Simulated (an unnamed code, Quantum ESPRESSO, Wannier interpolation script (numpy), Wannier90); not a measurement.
## Is 2H SnS2 monolayer topological?

Do the filled bands of 2H SnS2 monolayer carry a topological index?

Calculated with the unnamed code; PBE, plane waves, spinors with spin–orbit coupling.

Most raw output is cut from this account.

## 1. Set-up

The cell holds 3 atoms: 1 Sn and 2 S. Its edges and angles: a = 3.109 Å, b = 3.109 Å, c = 16.160 Å, α = 90.0°, β = 90.0°, γ = 120.0°. own sheet built from covalent radii, 13 A of vacuum; start for a relaxation. Vacuum lies along c.

 

## 2. Coarse relaxation

The built sheet is only a guess, so atoms and in-plane cell are relaxed first, cheaply: no spin–orbit coupling and a coarse mesh. The height of the cell is held.

The input, input.yaml:

```yaml
crystal:
  lattice:
    - [3.10856, 0.0, 0.0]
    - [-1.55428, 2.692092, 0.0]
    - [0.0, 0.0, 16.16]
  atoms:
    - { symbol: Sn, position: [0.0, 0.0, 0.5] }
    - { symbol: S, position: [0.33333333, 0.66666667, 0.59777989] }
    - { symbol: S, position: [0.33333333, 0.66666667, 0.40222011] }
kpoints:
  mp_grid: { grid: [6, 6, 1] }
scf:
  occupations: { method: fermi_dirac, width: 0.05 }
  max_iter: 100
hamiltonian:
  xc: pbe
relax:
  adjacent_minimum: "off"
  f_tol: 0.05
  max_steps: 40
  cell: { fix: [c, alpha, beta] }
```

The run is started by

```bash
$ dft run input.yaml --threads 4 --pin off --max-ram 10240MiB --backend cpu --events-out ev --progress --plain --runs-dir out
```

The job ended after 9.5 s (4 threads of AMD EPYC 9R14 (Zen 4), shared host; peak memory 0.56 GiB).

Relaxation path:

```csv
step,energy less that of the first step (eV),largest force component (eV/Å),pressure (GPa),volume (Å³)
1,0.0000,3.0300,17.64,135.24
2,-1.5381,0.3888,7.40,148.73
3,-2.1924,0.5043,4.11,162.87
4,-2.4614,0.4143,1.15,177.66
5,-2.4847,0.0435,0.18,181.28
6,-2.4853,0.0034,0.01,182.19
7*,-2.5042,0.0056,0.09,182.19
8,-2.5045,0.0006,0.01,182.93
9*,-2.5046,0.0005,0.01,182.93
```

Relaxation steps marked * repeat the geometry before them on a plane-wave basis chosen anew for their cell, so energy and pressure can jump there.

The run keeps the 12 symmetry operations that it works with, so distortions that break them were not tested.

```csv
cell as run,before,after,change
a (Å),3.109,3.615,+16.3 %
b (Å),3.109,3.615,+16.3 %
```

The atoms that moved most (Å, along periodic axes as changes of fractional coordinates times the final cell, across vacuum about the mean position):

```csv
atom,dx,dy,dz,length
S3,0.000,0.000,-0.036,0.036
S2,0.000,0.000,0.036,0.036
```

Final coordinates:

```cif
data_structure
_symmetry_space_group_name_H-M 'P 1'
_symmetry_Int_Tables_number 1
_cell_length_a 3.6154
_cell_length_b 3.6154
_cell_length_c 16.1600
_cell_angle_alpha 90.000
_cell_angle_beta 90.000
_cell_angle_gamma 120.000
_cell_volume 182.93
loop_
_atom_site_label
_atom_site_type_symbol
_atom_site_fract_x
_atom_site_fract_y
_atom_site_fract_z
_atom_site_occupancy
Sn1 Sn 0.00000 0.00000 0.50000 1
S2 S 0.33333 0.66667 0.59998 1
S3 S 0.33333 0.66667 0.40002 1
```

## 3. Relaxation

A finer mesh and a tighter force limit carry the relaxation on; a new start also renews the basis for the changed cell.

The input, input.yaml:

```yaml
crystal:
  lattice:
    - [3.6153636583, 0.0, 0.0]
    - [-1.8076818292, 3.130996772, 0.0]
    - [0.0, 0.0, 16.16]
  atoms:
    - { symbol: Sn, position: [0.0, 0.0, 0.5] }
    - { symbol: S, position: [0.3333333333, 0.6666666667, 0.5999815731] }
    - { symbol: S, position: [0.3333333333, 0.6666666667, 0.4000184269] }
kpoints:
  mp_grid: { grid: [8, 8, 1] }
scf:
  occupations: { method: fermi_dirac, width: 0.05 }
  max_iter: 100
hamiltonian:
  xc: pbe
relax:
  adjacent_minimum: "off"
  f_tol: 0.01
  max_steps: 60
  cell: { fix: [c, alpha, beta] }
```

Run time: 1.2 s. Hardware: 4 threads; peak memory 0.55 GiB; 3.8 s of CPU time.

Little changed from the start: no atom moved by 0.005 Å and no cell edge by 0.1 %.

## 4. Self-consistent run, the unnamed code

Spin–orbit coupling can change the order of the bands, so the run uses two-component states.

input.yaml, the sections that differ from step 3:

```yaml
kpoints:
  mp_grid: { grid: [7, 7, 1] }
  band_path:
    path:
      - [0.0, 0.0, 0.0]
      - [0.5, 0.0, 0.0]
      - [0.3333333333, 0.3333333333, 0.0]
      - [0.0, 0.0, 0.0]
    npoints: 15
scf:
  occupations: { method: fermi_dirac, width: 0.05 }
  n_extra_bands: 10
  max_iter: 120
magnetization:
  noncollinear: true
  spin_orbit: true
output:
  write_bands: true
  eigenvalues: true
checkpoint:
  write: ck
# crystal, hamiltonian: as in step 3
# relax: removed
```

Wall time 7.7 s (4 threads); peak memory 0.95 GiB; 29 s of CPU time.

Read from the output:

* Fermi energy: -1.046 eV
* gap, the smaller of mesh and path: 0.752 eV

The run, held to time reversal, converged; its Fermi energy lies at -1.05 eV on this program's zero.

## 5. Topological invariants

The run restarts from the converged density, follows the filled states over planes of the zone, and reads parities where the symmetry of the state allows it.

input.yaml, the sections that differ from step 4:

```yaml
kpoints:
  mp_grid: { grid: [7, 7, 1] }
checkpoint:
  read: ck
output:
  topological_invariants: true
# crystal, scf, hamiltonian, magnetization: as in step 4
```

Run time: 8.5 s. Hardware: 4 threads; peak memory 0.95 GiB; 32 s of CPU time.

Planes of the zone:

```csv
normal,place,result
b3,centre,ν = 0
```

The Z₂ index is 0: no edge states are protected by time reversal.

## 6. Results

```yaml
direct_gap_between_filled_and_empty_bands: open
z_index_of_the_sheet: 0
```

**Reading.** The Z₂ index is 0: no edge states are protected by time reversal.

[Logs and program files are shortened in this print: banners, set-up blocks, solver, clock and traceback lines can be left out without a mark of their own.]

[Logs are printed without paths, hosts, clocks, repeated set-up lines and the standing remarks that a program may print on its own settings, such as how far it seeks lower states.]

[Hosts, paths, dates, database ids (printed as entryN), source tags and the programs' standing remarks are cut or masked in the printed files.]

[Where a cell is said to come from a database of computed structures, the database is the Materials Project.]

[Lattice constants of own cells that a recipe calls measured were typed without a cited source.]

[This study's Quantum ESPRESSO runs used version 7.5.]
